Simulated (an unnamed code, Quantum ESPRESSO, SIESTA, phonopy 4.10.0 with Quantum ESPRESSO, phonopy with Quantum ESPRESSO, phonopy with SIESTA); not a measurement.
## Ba3Zn (Fm-3m): modes at Γ in several programs: force constants by phonopy, Quantum ESPRESSO PBE (own cell)

phonopy 4.10.0 with Quantum ESPRESSO 7.5; DFT PBE, plane waves, GBRV ultrasoft pseudopotentials.

The structure was built from a prototype and need not be the compound's stable phase.

The structure is cubic, space group Fm-3m (No. 225). Conventional cell: a = 8.860 Å, b = 8.860 Å, c = 8.860 Å, α = 90.00°, β = 90.00°, γ = 90.00°. Nearest to Zn lie 8 Ba at 3.84 Å. Ba has 8 Ba at 3.84 Å nearest. Nearest to Ba lie 4 Zn at 3.84 Å and 4 Ba at 3.84 Å. Farther neighbours are not listed.

Worked out from the results:

* highest optical zone-centre mode (no LO-TO term): 69.07 cm⁻¹
* lowest optical zone-centre mode: 22.14 cm⁻¹

No LO-TO term; unit eigenvectors of the mass-weighted matrix. The modes at Γ (shares of kinetic energy by element, %):

```tsv
mode	frequency (cm⁻¹)	symmetry	Zn %	Ba %
1	0.0	T1u	14	86
2	0.0	T1u	14	86
3	0.0	T1u	14	86
4	22.1	T1u	78	22
5	22.1	T1u	78	22
6	22.1	T1u	78	22
7	67.4	T2g	0	100
8	67.4	T2g	0	100
9	67.4	T2g	0	100
10	69.1	T1u	9	91
11	69.1	T1u	9	91
12	69.1	T1u	9	91
```

Displacements in mode 4 (22.1 cm⁻¹), the largest set to 1:
```
Zn1 -0.06  0.08  1.00
Ba2  0.02 -0.03 -0.36
Ba3  0.00  0.00 -0.06
Ba4  0.00  0.00 -0.06
```

Displacements in mode 10 (69.1 cm⁻¹), the largest set to 1:
```
Zn1  0.00  0.07  0.60
Ba2  0.00  0.12  1.00
Ba3  0.00 -0.07 -0.64
Ba4  0.00 -0.07 -0.64
```

The lowest optical mode at Γ lies at 22 cm⁻¹.

**Question.** Which input gives these results?

The system, level and task follow from the heading and the kind of results. Meshes, cutoffs and thresholds can't be read from the results; these are the ones that the run used.

The input, phonons.py:

```python
import numpy as np
import phonopy

ph = phonopy.load('phonopy_disp.yaml', produce_fc=False, is_nac=False)
f = np.load('forces.npy')
ph.forces = f - f.mean(axis=1, keepdims=True)
ph.produce_force_constants()
ph.symmetrize_force_constants()
ph.run_qpoints([[0, 0, 0]])
print('THz', np.round(ph.qpoints.frequencies[0], 3))
ph.set_irreps([0, 0, 0], degeneracy_tolerance=0.05)
ph.show_irreps()
```

Launch:

```bash
python phonons.py
```

Cost of the run (Quantum ESPRESSO, forces on displaced supercells, PBE, Ba3Zn, 4 atoms, k-mesh 8×8×8, supercell 1×1×1): 8.1 min of wall time on 4 threads of Arm Neoverse V2, shared host.

[Host names and launcher messages were left out of these logs when they were recorded.]

[Logs are printed without paths, hosts, clocks, repeated set-up lines and the standing remarks that a program may print on its own settings, such as how far it seeks lower states.]

[Hosts, paths, dates, database ids (printed as entryN), source tags and the programs' standing remarks are cut or masked in the printed files.]
